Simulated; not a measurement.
**I(V) of Rh(111) / 5.5 Å vacuum / Ru(0001)**

Do two unlike metals across vacuum rectify? Test case: Rh(111) / 5.5 Å vacuum / Ru(0001).

Main program and level: unnamed code; plane-wave DFT, PBE, PAW files; density and current solved under bias between two reservoirs (Landauer), atoms on ideal sites; PAW set soft_1.

### Step 1. Starting point

The cell holds 24 atoms: 12 Rh and 12 Ru. Cell: a = 2.689 Å, b = 2.689 Å, c = 67.495 Å, α = 90.0°, β = 90.0°, γ = 120.0°. It derives from Rh and Ru. Regions: left lead, 12 atoms (12 Rh); right lead, 12 atoms (12 Ru). Vacuum lies along c.

### Step 2. Current against voltage

The density is solved on a 8×8 mesh with one point along the slab's normal, since vacuum closes the cell; the transmission takes a finer 18×18 mesh, because tunnelling weighs small parts of the zone. The current is taken at 300 K, and the energy step of 0.036 eV resolves that Fermi function; the density is filled with the wider smearing of 0.1 eV, which the coarser mesh needs. The outer part of each lead acts as a reservoir. Both signs of the bias are run because the two electrodes differ.

The input, input.yaml:

```yaml
crystal:
  lattice:
    - [2.6891977995, 0.0, 0.0]
    - [-1.3445988998, 2.3289136102, 0.0]
    - [0.0, 0.0, 67.4950615759]
  atoms:
    - { symbol: Rh, position: [0.0, 0.0, 0.1037112914] }
    - { symbol: Rh, position: [0.3333333333, 0.6666666667, 0.1362428686] }
    - { symbol: Rh, position: [0.6666666667, 0.3333333333, 0.1687744459] }
    - { symbol: Rh, position: [0.0, 0.0, 0.2013060231] }
    - { symbol: Rh, position: [0.3333333333, 0.6666666667, 0.2338376004] }
    - { symbol: Rh, position: [0.6666666667, 0.3333333333, 0.2663691776] }
    - { symbol: Rh, position: [0.0, 0.0, 0.2989007548] }
    - { symbol: Rh, position: [0.3333333333, 0.6666666667, 0.3314323321] }
    - { symbol: Rh, position: [0.6666666667, 0.3333333333, 0.3639639093] }
    - { symbol: Rh, position: [0.0, 0.0, 0.3964954865] }
    - { symbol: Rh, position: [0.3333333333, 0.6666666667, 0.4290270638] }
    - { symbol: Rh, position: [0.6666666667, 0.3333333333, 0.461558641] }
    - { symbol: Ru, position: [0.6666666667, 0.3333333333, 0.5430460843] }
    - { symbol: Ru, position: [0.3333333333, 0.6666666667, 0.5751590501] }
    - { symbol: Ru, position: [0.6666666667, 0.3333333333, 0.607272016] }
    - { symbol: Ru, position: [0.3333333333, 0.6666666667, 0.6393849818] }
    - { symbol: Ru, position: [0.6666666667, 0.3333333333, 0.6714979477] }
    - { symbol: Ru, position: [0.3333333333, 0.6666666667, 0.7036109135] }
    - { symbol: Ru, position: [0.6666666667, 0.3333333333, 0.7357238794] }
    - { symbol: Ru, position: [0.3333333333, 0.6666666667, 0.7678368452] }
    - { symbol: Ru, position: [0.6666666667, 0.3333333333, 0.799949811] }
    - { symbol: Ru, position: [0.3333333333, 0.6666666667, 0.8320627769] }
    - { symbol: Ru, position: [0.6666666667, 0.3333333333, 0.8641757427] }
    - { symbol: Ru, position: [0.3333333333, 0.6666666667, 0.8962887086] }
kpoints:
  mp_grid: { grid: [8, 8, 1] }
hamiltonian:
  xc: pbe
  pseudopotentials: { kind: paw, paw: { folder: soft_1 } }
scf:
  occupations: { method: fermi_dirac, width: 0.1 }
  max_iter: 80
output:
  current_voltage:
    leads: [[5, 6], [17, 19]]
    bias: [0.5, -0.5, 1.0, -1.0]
    kmesh: [18, 18]
    de: 0.036
    electrode_ends: [11, 12]
  write_potential: true
  write_density: true
  volumetric_format: npy
  elf: true
```

Launch:

```
$ dft run input.yaml --threads 4 --pin off --max-ram 15360MiB --backend cpu --events-out ev --progress --plain --runs-dir out
```

Numbers of over 12 decimals in the logs are rounded to 6 here.

What it wrote:

```text
Engine: dft, aarch64-unknown-linux-gnu
Pseudopotentials: kind: paw
Pseudopotential: Rh, paw, valence charge 17, recommended cutoff 420 eV (normal), soft_1/Rh.paw
Pseudopotential: Ru, paw, valence charge 16, recommended cutoff 420 eV (normal), soft_1/Ru.paw
Functional definition: PBE
  parameter kappa = 0.804
  parameter beta = 0.066725
  exchange = pbe_x(kappa = kappa, mu = beta*pi^2/3)
  correlation = pbe_c(beta = beta)
Crystal: 24 atoms, lattice volume = 422.715 Å³
Basis set: ecut = 420 eV, 8367 PW (Γ)
Bands: 238, of which v1, the nominal top of the filled ones, is band 198 counted from 1 (197 counted from 0)
Symmetry: 6 space group operations
Space group: P3m1 (ITA 156), of the structure as read, at distance tolerance 7.5e-5 Å
k-points: 10 of 64 (time reversal used)
Non-local potential: Rh, projectors of the file, l = 0: 3, l = 1: 2, l = 2: 2, l = 3: 1
Non-local potential: Ru, projectors of the file, l = 0: 3, l = 1: 2, l = 2: 2, l = 3: 1
PAW form: soft (Blöchl's): semilocal exchange-correlation on the pseudo side does not see the compensation charge
PAW one-centre angular grid: Rh, 590 points (default); XC on 64 Gauss nodes
PAW one-centre angular grid: Ru, 590 points (default); XC on 64 Gauss nodes
Initial wavefunctions: pseudopotential atomic-orbital guess
Functional: x = pbe(κ = 0.804, μ = 0.219515), c = pbe(β = 0.066725)
SCF iter   1: F=—  HF=-147389.963312 eV  |F-HF|=—  |Δ(HF+E_count)|=         —  Δρ=1.02e-1  dr2=4.22e2  ethr=3.10e-3  ⟨swp⟩=6.6  Hψ=8520  notcnv=0  defer=14
preconditioner: auto → LDOS  [metal: Δε(μ)=0.010 eV  Ē_g=5.508 eV  σ=0.100 eV  W_gap=0.02  n_scr=62 (ndim 8)  ℏωp=25.8 eV  f_vac=0.199  D(μ)=25.48/eV (n_scr^D=316)  β→1.0]
SCF iter   2: F=—  HF=-147394.164078 eV  |F-HF|=—  |Δ(HF+E_count)|=    4.20e0  Δρ=1.18e-1  dr2=2.63e2  ethr=3.10e-3  ⟨swp⟩=3.5  Hψ=6367  notcnv=0  defer=58
SCF iter   3: F=—  HF=-147376.780627 eV  |F-HF|=—  |Δ(HF+E_count)|=    1.74e1  Δρ=1.13e-2  dr2=1.76e0  ethr=3.10e-3  ⟨swp⟩=2.6  Hψ=5299  notcnv=0  defer=69
SCF iter   4: F=—  HF=-147376.668399 eV  |F-HF|=—  |Δ(HF+E_count)|=   1.12e-1  Δρ=4.00e-3  dr2=6.95e-1  ethr=4.44e-4  ⟨swp⟩=2.1  Hψ=3765  notcnv=0  defer=69
SCF iter   5: F=—  HF=-147376.639265 eV  |F-HF|=—  |Δ(HF+E_count)|=   2.91e-2  Δρ=1.52e-3  dr2=3.16e-1  ethr=1.75e-4  ⟨swp⟩=1.9  Hψ=3193  notcnv=0  defer=69
SCF iter   6: F=—  HF=-147376.641614 eV  |F-HF|=—  |Δ(HF+E_count)|=   2.35e-3  Δρ=6.37e-4  dr2=5.16e-2  ethr=7.98e-5  ⟨swp⟩=1.6  Hψ=2376  notcnv=0  defer=69
SCF iter   7: F=—  HF=-147376.641334 eV  |F-HF|=—  |Δ(HF+E_count)|=   2.80e-4  Δρ=2.31e-4  dr2=2.81e-3  ethr=1.30e-5  ⟨swp⟩=1.7  Hψ=2977  notcnv=0  defer=69
SCF iter   8: F=—  HF=-147376.641468 eV  |F-HF|=—  |Δ(HF+E_count)|=   1.34e-4  Δρ=7.68e-5  dr2=8.48e-4  ethr=7.10e-7  ⟨swp⟩=1.9  Hψ=3058  notcnv=0  defer=69
SCF iter   9: F=—  HF=-147376.641473 eV  |F-HF|=—  |Δ(HF+E_count)|=   5.61e-6  Δρ=2.49e-5  dr2=3.14e-5  ethr=2.14e-7  ⟨swp⟩=1.8  Hψ=2981  notcnv=0  defer=69
SCF iter  10: F=—  HF=-147376.641987 eV  |F-HF|=—  |Δ(HF+E_count)|=   5.14e-4  Δρ=1.68e-5  dr2=2.04e-6  ethr=7.93e-9  ⟨swp⟩=2.0  Hψ=3751  notcnv=0  defer=69
SCF iter  11: F=—  HF=-147376.641987 eV  |F-HF|=—  |Δ(HF+E_count)|=   2.44e-7  Δρ=8.05e-6  dr2=7.90e-7  ethr=5.15e-10  ⟨swp⟩=2.9  Hψ=4749  notcnv=0  defer=69
SCF iter  12: F=-147376.641987 eV  HF=-147376.641987 eV  |F-HF|=5.20e-8  |Δ(HF+E_count)|=   1.05e-7  Δρ=2.76e-6  dr2=6.54e-8  ethr=2.53e-11  ⟨swp⟩=9.7  Hψ=8277  notcnv=0
SCF 1 converged in 12 iterations: F = -147376.641987 eV  dr2 = 6.54e-8
  greatest PAW one-centre occupation: 1.000 electrons in one spin orbital (limit 2), on the Rh atom at site 2 (counted from 0), in its partial waves of l = 0
bias +0 V, iteration  1: dr2 3.42e-1 eV, mean Fermi level 16.6050 eV
bias +0 V, iteration  2: dr2 8.60e-3 eV, mean Fermi level 16.6074 eV
bias +0 V, iteration  3: dr2 3.71e-4 eV, mean Fermi level 16.6051 eV
bias +0 V, iteration  4: dr2 5.47e-5 eV, mean Fermi level 16.6069 eV
bias +0 V, iteration  5: dr2 5.93e-6 eV, mean Fermi level 16.6071 eV
bias +0 V, iteration  6: dr2 1.64e-6 eV, mean Fermi level 16.6073 eV
bias +0 V, iteration  7: dr2 2.04e-7 eV, mean Fermi level 16.6075 eV
bias +0 V, iteration  8: dr2 2.05e-8 eV, mean Fermi level 16.6076 eV
bias +0.5 V, iteration  1: dr2 1.50e3 eV, mean Fermi level 16.5498 eV
bias +0.5 V, iteration  2: dr2 2.32e2 eV, mean Fermi level 16.5849 eV
bias +0.5 V, iteration  3: dr2 9.30e0 eV, mean Fermi level 16.6024 eV
bias +0.5 V, iteration  4: dr2 2.10e-1 eV, mean Fermi level 16.6062 eV
bias +0.5 V, iteration  5: dr2 7.69e-3 eV, mean Fermi level 16.6073 eV
bias +0.5 V, iteration  6: dr2 1.34e-5 eV, mean Fermi level 16.6074 eV
bias +0.5 V, iteration  7: dr2 1.92e-5 eV, mean Fermi level 16.6072 eV
bias +0.5 V, iteration  8: dr2 9.97e-6 eV, mean Fermi level 16.6070 eV
bias +0.5 V, iteration  9: dr2 1.03e-5 eV, mean Fermi level 16.6070 eV
bias +0.5 V, iteration 10: dr2 6.38e-7 eV, mean Fermi level 16.6071 eV
bias +0.5 V, iteration 11: dr2 9.67e-8 eV, mean Fermi level 16.6071 eV
bias -0.5 V, iteration  1: dr2 2.45e-3 eV, mean Fermi level 16.6080 eV
bias -0.5 V, iteration  2: dr2 1.03e-3 eV, mean Fermi level 16.6081 eV
bias -0.5 V, iteration  3: dr2 4.61e-6 eV, mean Fermi level 16.6084 eV
bias -0.5 V, iteration  4: dr2 3.22e-6 eV, mean Fermi level 16.6084 eV
bias -0.5 V, iteration  5: dr2 6.18e-7 eV, mean Fermi level 16.6084 eV
bias -0.5 V, iteration  6: dr2 9.00e-8 eV, mean Fermi level 16.6084 eV
bias +1 V, iteration  1: dr2 1.42e-2 eV, mean Fermi level 16.6063 eV
bias +1 V, iteration  2: dr2 1.67e-3 eV, mean Fermi level 16.6064 eV
bias +1 V, iteration  3: dr2 5.67e-4 eV, mean Fermi level 16.6063 eV
bias +1 V, iteration  4: dr2 1.07e-5 eV, mean Fermi level 16.6062 eV
bias +1 V, iteration  5: dr2 1.44e-5 eV, mean Fermi level 16.6064 eV
bias +1 V, iteration  6: dr2 3.51e-7 eV, mean Fermi level 16.6063 eV
bias +1 V, iteration  7: dr2 1.90e-7 eV, mean Fermi level 16.6063 eV
bias +1 V, iteration  8: dr2 1.86e-8 eV, mean Fermi level 16.6063 eV
bias -1 V, iteration  1: dr2 7.82e-2 eV, mean Fermi level 16.6097 eV
bias -1 V, iteration  2: dr2 1.65e-2 eV, mean Fermi level 16.6085 eV
bias -1 V, iteration  3: dr2 3.94e-4 eV, mean Fermi level 16.6084 eV
bias -1 V, iteration  4: dr2 3.51e-5 eV, mean Fermi level 16.6081 eV
bias -1 V, iteration  5: dr2 4.70e-5 eV, mean Fermi level 16.6084 eV
bias -1 V, iteration  6: dr2 1.32e-6 eV, mean Fermi level 16.6083 eV
bias -1 V, iteration  7: dr2 5.92e-7 eV, mean Fermi level 16.6083 eV
bias -1 V, iteration  8: dr2 7.27e-8 eV, mean Fermi level 16.6083 eV
transmission: 163 of 1628 steps passed
transmission: 326 of 1628 steps passed
[...]
transmission: 1628 of 1628 steps passed
WARN: The output density's exchange-correlation potential varies sharply where the density is thin. Do not read a vacuum level from v_tot or v_xc, or from such a field of the output density. On a cell that repeats whose density bears no net charge and no dipole along the vacuum's axis use v_es (v_loc + v_h of the components); under efield.dipole_correction with no amplitude use v_es + v_field, which holds any externa [...]
SCF converged after 12 iterations
Free energy (F): -147376.641987 eV
Harris-Foulkes:  -147376.641987 eV  (|F-HF|=5.20e-8)
Internal energy: -147375.623702 eV  (E = F + TS)
E sigma→0 (E₀):  -147376.132844 eV
Entropy (-TS):   -1.018285 eV (-42.429 meV/atom)
Fermi energy:    16.601596 eV
--- Per-component energies (eV) ---
  E_band       = -4130.510718
  E_kinetic    = 11964.404883
  E_local      = -667756.046737  (includes V_loc(G=0)·N_el)
  E_nonlocal   = 8534.746195
  E_hartree    = 327820.860082
  E_xc         = -4457.576667
  E_vxc        = -5613.031902  (∫ρ·V_xc dr)
  E_paw        = -85259.589300  (= ΣΔE_a)
  E_vpaw       = -6902.228815  (= ΣTr[D̂ρ^β])
  E_aug_tail   = 0.008366  (compensation charges beyond the density's cutoff)
  E_ewald      = 261777.569476
  E_smearing   = -1.018285  (= −TS)
  E_closure    = 0.000000  (closes the sum)
  Σ components = -147376.641987   (vs F -147376.641987, Δ=0.00e0)
--- Band table (eV; the first three rows and the last of 10) ---
  k-point 0: bands = [... 194 lower, 15.5821, 15.5821, 15.6558, 15.6558, 15.7088, 15.7088, 15.8270, 15.8270, ... 36 higher]
  k-point 1: bands = [... 194 lower, 15.2948, 15.3640, 15.4399, 15.4776, 15.5522, 15.5577, 15.5842, 15.6340, ... 36 higher]
  k-point 2: bands = [... 194 lower, 15.7662, 15.8070, 15.8775, 15.8932, 15.8938, 15.9419, 15.9503, 16.0263, ... 36 higher]
  k-point 9: bands = [... 194 lower, 16.8038, 16.9273, 16.9419, 16.9931, 17.0363, 17.0750, 17.1594, 17.1725, ... 36 higher]
--- Current–voltage curve ---
  leads      : [5, 6] from 7.00 to 31.15 and [17, 19] from 36.65 to 60.50 Å, reservoirs outside 22.37 and 45.32
  electrodes : end at 31.15 and 36.65 Å
  density    : 254 bands, filled at a thermal energy of 1.000e-1 eV; current at 300 K
  bias (V)   current (A)   every other point   every other energy   edges, levels   drop (V)   electrons moved   misfit (meV)   iterations
        +0      0.0000e0            0.0000e0             0.0000e0        0.0000e0     +0.000            0.00e0           52.9   8
      +0.5     1.2320e-6           1.1284e-6            1.2308e-6       1.7683e-9     +0.492           6.73e-3           53.1   11
      -0.5    -1.4450e-6          -1.3951e-6           -1.4637e-6       2.1539e-8     -0.490          -6.65e-3           51.8   6
        +1     2.3596e-6           2.6384e-6            2.3534e-6       2.3194e-9     +0.982           1.31e-2           52.8   8
        -1    -2.6145e-6          -2.3013e-6           -2.6351e-6       6.6391e-9     -0.976          -1.22e-2           53.2   8
  At 0 V the conductance is 2.2721e-6 S, 3.6279e13 S/m².
```

Wall time 16 min (4 threads of Arm Neoverse V1, shared host); peak memory 3 GiB.

Reading the cycles: dr2 is the Hartree energy of the density residual (eV), the measure of convergence; HF is the Harris–Foulkes estimate of the energy, which meets the free energy F at convergence.

This step gave:

```
free energy                               : -147376.6420 eV
energy at zero smearing                   : -147376.1328 eV
Fermi energy                              : 16.60 eV
conductance at 0 V                        : 3.63e13 S/m²
conductance at 0 V per cell               : 0.02932 G₀
current at 0.5 V                          : 1.23e-6 A
voltage drop at 0.5 V                     : 0.4920 V
current at -0.5 V                         : -1.45e-6 A
voltage drop at -0.5 V                    : -0.4899 V
current at 1 V                            : 2.36e-6 A
voltage drop at 1 V                       : 0.9822 V
current at -1 V                           : -2.61e-6 A
voltage drop at -1 V                      : -0.9757 V
cell area                                 : 6.263 Å²
I/V at the lowest positive bias, per cell : 0.03180 G₀
```

Cell area 6.263 Å². Current through one cell, I against bias:

```
bias (V)  current through one cell, I (μA)
  -1.000                             -2.61
  -0.500                             -1.45
   0.000                                 0
   0.500                              1.23
   1.000                              2.36
```

Curves for up to five of the biases; the window between the two Fermi levels is ±V/2. Table of transmission per spin, zone mean by energy, zero at the mean Fermi level; read off at these points:

| energy (eV) | 0 V | 0.5 V | -0.5 V | 1 V | -1 V |
| --- | --- | --- | --- | --- | --- |
| -0.792 | - | - | - | 0.0561 | 0.0114 |
| -0.720 | - | - | - | 0.0376 | 0.0215 |
| -0.648 | - | - | - | 0.0286 | 0.0304 |
| -0.540 | - | 0.0580 | 0.0230 | 0.0264 | 0.0403 |
| -0.468 | - | 0.0506 | 0.0201 | 0.0323 | 0.0264 |
| -0.396 | - | 0.0442 | 0.0255 | 0.0367 | 0.0315 |
| -0.324 | - | 0.0392 | 0.0490 | 0.0496 | 0.0330 |
| -0.252 | 0.0546 | 0.0331 | 0.0417 | 0.0463 | 0.0157 |
| -0.144 | 0.0389 | 0.0393 | 0.0422 | 0.0288 | 0.0306 |
| -0.072 | 0.0329 | 0.0256 | 0.0459 | 0.0252 | 0.0561 |
| 0.000 | 0.0290 | 0.0264 | 0.0387 | 0.0245 | 0.0391 |
| 0.072 | 0.0256 | 0.0342 | 0.0313 | 0.0228 | 0.0406 |
| 0.144 | 0.0345 | 0.0667 | 0.0312 | 0.0189 | 0.0431 |
| 0.180 | 0.0391 | 0.0306 | 0.0301 | 0.0200 | 0.0415 |
| 0.252 | 0.0318 | 0.0268 | 0.0278 | 0.0265 | 0.0328 |
| 0.324 | - | 0.0277 | 0.0283 | 0.0276 | 0.0299 |
| 0.396 | - | 0.0203 | 0.0382 | 0.0280 | 0.0309 |
| 0.468 | - | 0.0215 | 0.0284 | 0.0261 | 0.0308 |
| 0.540 | - | 0.0246 | 0.0241 | 0.0291 | 0.0271 |
| 0.648 | - | - | - | 0.0246 | 0.0329 |
| 0.720 | - | - | - | 0.0254 | 0.0280 |
| 0.792 | - | - | - | 0.0270 | 0.0265 |

The open channels of the leads at 0 V, zone mean by energy, zero at the Fermi level:

```csv
energy (eV),channels left,channels right
-0.288,1.74,1.38
-0.252,1.69,1.38
-0.216,1.69,1.38
-0.180,1.63,1.41
-0.144,1.63,1.34
-0.108,1.65,1.45
-0.072,1.65,1.49
-0.036,1.74,1.38
0.000,1.78,1.34
0.036,1.78,1.40
0.072,1.83,1.40
0.108,1.91,1.43
0.144,1.96,1.36
0.180,1.89,1.28
0.216,1.96,1.28
0.252,1.93,1.28
0.288,1.98,1.27
```

Hartree potential energy less that at 0 V, planar mean against z:

| z (Å) | 0.5 V (eV) | -0.5 V (eV) | 1 V (eV) | -1 V (eV) |
| --- | --- | --- | --- | --- |
| 5 | 0.226 | -0.228 | 0.453 | -0.454 |
| 10 | 0.249 | -0.249 | 0.498 | -0.499 |
| 15 | 0.248 | -0.247 | 0.495 | -0.496 |
| 20 | 0.248 | -0.247 | 0.495 | -0.495 |
| 25 | 0.247 | -0.246 | 0.492 | -0.491 |
| 30 | 0.244 | -0.243 | 0.485 | -0.478 |
| 35 | -0.197 | 0.199 | -0.384 | 0.380 |
| 40 | -0.244 | 0.244 | -0.487 | 0.481 |
| 45 | -0.246 | 0.245 | -0.492 | 0.487 |
| 50 | -0.247 | 0.247 | -0.494 | 0.494 |
| 55 | -0.250 | 0.250 | -0.499 | 0.499 |
| 60 | -0.250 | 0.251 | -0.501 | 0.500 |
| 65 | -0.124 | 0.120 | -0.245 | 0.243 |

Electrostatic potential energy in the ca plane at fractional y = 0.333, with atoms of Rh and Ru within 0.2 Å of it. With pseudopotentials it is smooth inside the atoms' cores, unlike the true potential.

Ten even steps from '0' (-66 eV) to '9' (22 eV), each cell a mean:
```
99889999889986435899999999996325899888986325
99999999999984103799999999984001699999983001
99999999999973002699999999983000599999972000
99999999999984113799999999984002699999984002
98888998888997556899999999997546898888997546
98668998667999889999999999999888998667899888
97657997657999999999999999999999998657899999
98668998768998878999999999999878998767998878
```
Columns run along c (16.0 Å, from fractional 0.38 to 0.62 of the cell; values clipped at the 3rd and 97th percentile), rows up along a (2.7 Å). Atoms in or near the plane, at fractional coordinates: Rh at (0.46, 0.67), Ru at (0.54, 0.67), Ru at (0.61, 0.67).

ELF in the ca plane at fractional y = 0.333, with atoms of Rh and Ru within 0.2 Å of it. It is the smooth field of the valence electrons, not physical close to the nuclei.

Values, 5 rows by 16 columns, each cell a mean:
```
0.24 0.23 0.21 0.23 0.30 0.59 0.26 0.06 0.02 0.12 0.46 0.46 0.28 0.27 0.35 0.54
0.26 0.23 0.20 0.25 0.35 0.71 0.32 0.05 0.02 0.10 0.52 0.50 0.29 0.30 0.40 0.56
0.24 0.23 0.22 0.24 0.30 0.58 0.26 0.06 0.02 0.12 0.45 0.45 0.28 0.27 0.35 0.53
0.29 0.31 0.26 0.36 0.22 0.27 0.22 0.07 0.03 0.20 0.29 0.27 0.28 0.34 0.27 0.29
0.29 0.32 0.26 0.36 0.22 0.27 0.22 0.07 0.03 0.20 0.29 0.27 0.28 0.34 0.27 0.29
```
Columns run along c (16.0 Å, from fractional 0.38 to 0.62 of the cell), rows up along a (2.7 Å). Atoms in or near the plane, at fractional coordinates: Rh at (0.46, 0.67), Ru at (0.54, 0.67), Ru at (0.61, 0.67).

Valence density in the ca plane at fractional y = 0.333, with atoms of Rh and Ru within 0.2 Å of it. It is the smooth field of the valence electrons, not physical close to the nuclei.

Ten steps, logarithmic in the rise over the least value, from '0' (0 e/Å³) to '9' (13 e/Å³), each cell a mean:
```
23333222333235776310000000125776423333235776
22222112222247998420000000136898532222247898
22222112222248998520000000137998532222247998
22222222222247997410000000136897532232236897
23333223443234665310000000124665323343234665
24554324554223333210000000012333223554323333
24554334564222232100000000012232224564322332
24554223554223443210000000012443223454323443
```
Columns run along c (16.0 Å, from fractional 0.38 to 0.62 of the cell), rows up along a (2.7 Å). Atoms in or near the plane, at fractional coordinates: Rh at (0.46, 0.67), Ru at (0.54, 0.67), Ru at (0.61, 0.67).

The biased cycles converged, and the potential of a lead differs from one period to the next by at most 53 meV, more than the few hundredths of an eV wanted.

By hand: at 1 V the transmission averages 0.0305 per spin between −V/2 and V/2, so I ≈ G0 T V = 7.748×10⁻⁵ S × 0.0305 × 1 V = 2.4e-6 A, against 2.4e-6 A from the program's sum.

### Step 3. Slope of the curve

This step: plane-wave DFT, PBE, PAW files; density and current solved under bias between two reservoirs (Landauer), differences of the sweep; PAW set soft_1.

The dI/dV by differences by bias:

```
bias (V)  dI/dV by differences (G0 a cell)
  -0.750                            0.0302
  -0.250                            0.0373
   0.250                            0.0318
   0.750                            0.0291
```

Rectification, by row:

```csv
|V| (V),I(+V) / |I(-V)|
0.5,0.8526
1,0.9025
```

### Step 4. Outcome

| Property | Result |
| --- | --- |
| conductance at 0 V | 3.6e13 S/m² |
| current density at -1 V | -4.17e13 A/m² |
| current density at -0.5 V | -2.31e13 A/m² |
| current density at 0.5 V | 1.97e13 A/m² |
| current density at 1 V | 3.77e13 A/m² |
| voltage drop at 1 V | 0.982 V |

**Reading.** The junction passes 3.8e13 A/m² at 1 V and has a conductance of 3.6e13 S/m² at 0 V. With 0.029 G0 per surface cell the junction is in the tunnelling regime. 98.2 % of the bias falls between the cuts in the two leads at 1 V, the rest at the reservoirs. From 0.5 to 1 V in size, I/V changes by a factor of 0.96 on the positive branch (near linear) and 0.90 on the negative one (near linear). At ±1 V the two directions differ by 11 % (15 % on the half mesh), too little to show a rectification. The leads' potential fails to repeat by up to 53 meV, more than the few hundredths of an eV wanted. On every other k-point the current differs by up to 12 % (at -1 V), so the mesh isn't converged. Ru(0001) is compressed by 0.61 % in plane to fit Rh(111), at its own atomic volume.

[Logs are printed without paths, hosts, clocks, repeated set-up lines and the standing remarks that a program may print on its own settings, such as how far it seeks lower states.]

[Hosts, paths, dates, database ids (printed as entryN), source tags and the programs' standing remarks are cut or masked in the printed files.]
